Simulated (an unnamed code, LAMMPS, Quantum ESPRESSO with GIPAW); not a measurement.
# Reading the 29Si spectrum of a model silicate glass

The model is a silicate glass of 33 atoms, Si8Li6O19, relaxed by DFT. Its 29Si parameters were calculated by GIPAW (PBE, shifts against TMS).

Simulated spectrum: 29Si MAS at 12.5 kHz, 20 T (169.3 MHz), lines broadened by 2 ppm; rigid lattice, with dipolar and J couplings left out.

```tsv
δ (ppm)	intensity
1.1	0.00
-4.2	0.00
-9.5	0.00
-14.7	0.00
-20.0	0.02
-25.3	0.00
-30.5	0.00
-35.8	0.00
-41.1	0.00
-46.3	0.00
-51.6	0.00
-56.9	0.00
-62.2	0.00
-67.4	0.00
-72.7	0.00
-78.0	0.00
-83.2	0.01
-87.2	0.34
-88.5	0.10
-92.0	1.00
-93.8	0.43
-97.7	0.68
-99.0	0.29
-104.3	0.01
-108.3	0.39
-109.6	0.12
-114.9	0.00
-120.1	0.00
-125.4	0.00
-130.7	0.00
-135.9	0.00
-141.2	0.00
-146.5	0.00
-151.7	0.00
-157.0	0.00
-162.3	0.00
-167.6	0.02
-172.8	0.00
-178.1	0.00
-182.9	0.00
```

Well-separated maxima, weaker and overlapping ones left out (ppm: height): -87.2: 0.34, -92.0: 1.00, -97.7: 0.68, -108.3: 0.39. Spinning sidebands lie 74 ppm apart.

| line | δ_iso (ppm) | span on the shift scale (ppm) |
| --- | --- | --- |
| 1 | -87.0 | 104.4 |
| 2 | -91.9 | 69.3 |
| 3 | -92.1 | 78.7 |
| 4 | -92.7 | 88.5 |
| 5 | -94.9 | 106.6 |
| 6 | -97.2 | 32.4 |
| 7 | -98.2 | 33.3 |
| 8 | -108.3 | 43.8 |

**Question.** What surrounds the Si atoms behind each line?

In the model: Q2: line 1; Q3: lines 2, 3, 4, 5; Q4: lines 6, 7, 8. Some classes lie closer than the error of the calculation, or overlap, so these parameters alone don't settle every line.

| atom | surroundings | further | mean bond (Å) | bridge angle (°) | δ_iso (ppm) |
| --- | --- | --- | --- | --- | --- |
| Si1 | Q2 | next 2 Si | 1.644 | 145 | -87.0 |
| Si8 | Q3 | next 3 Si | 1.642 | 137 | -91.9 |
| Si3 | Q3 | next 3 Si | 1.643 | 140 | -92.1 |
| Si6 | Q3 | next 3 Si | 1.647 | 139 | -92.7 |
| Si5 | Q3 | next 3 Si | 1.637 | 144 | -94.9 |
| Si2 | Q4 | next 4 Si | 1.642 | 135 | -97.2 |
| Si4 | Q4 | next 4 Si | 1.635 | 136 | -98.2 |
| Si7 | Q4 | next 4 Si | 1.629 | 147 | -108.3 |

The mean 29Si shift falls with the number of bridging anions, by 6 to 8 ppm per bridge from Q2 to Q4, the order on which Qn assignments rest, though with so few atoms angles weigh in as well. A cell this small, quenched at 100 K/ps, samples local units but gives no reliable shares of them. The k mesh (2×2×2, shifted) is coarse and was not converged for this cell. The reference line of 29Si has a scatter of 1.4 ppm.

Measured cost of this study's runs, whether or not they are used above (PBE, Li6Si8O19, 33 atoms, k-mesh 2×2×2, cutoff 50 Ry), all on 4 MPI ranks of Intel Xeon Platinum 8375C at 2.90GHz (Ice Lake), shared host:

| program | run | wall time |
| --- | --- | --- |
| Quantum ESPRESSO's pw.x | SCF | 3.3 min |
| Quantum ESPRESSO's gipaw.x | NMR shieldings | 30 min |

Each time is that of one step. Some steps read the files of earlier runs, which need not all be listed here.

[Logs are printed without paths, hosts, clocks, repeated set-up lines and the standing remarks that a program may print on its own settings, such as how far it seeks lower states.]

[Hosts, paths, dates, database ids (printed as entryN), source tags and the programs' standing remarks are cut or masked in the printed files.]

[Where a shifted k mesh is named, it is that of the shielding runs; field gradients and relaxations by the unnamed code can have run on the unshifted mesh.]

[This study's Quantum ESPRESSO runs used a patched development version (8.0dev).]
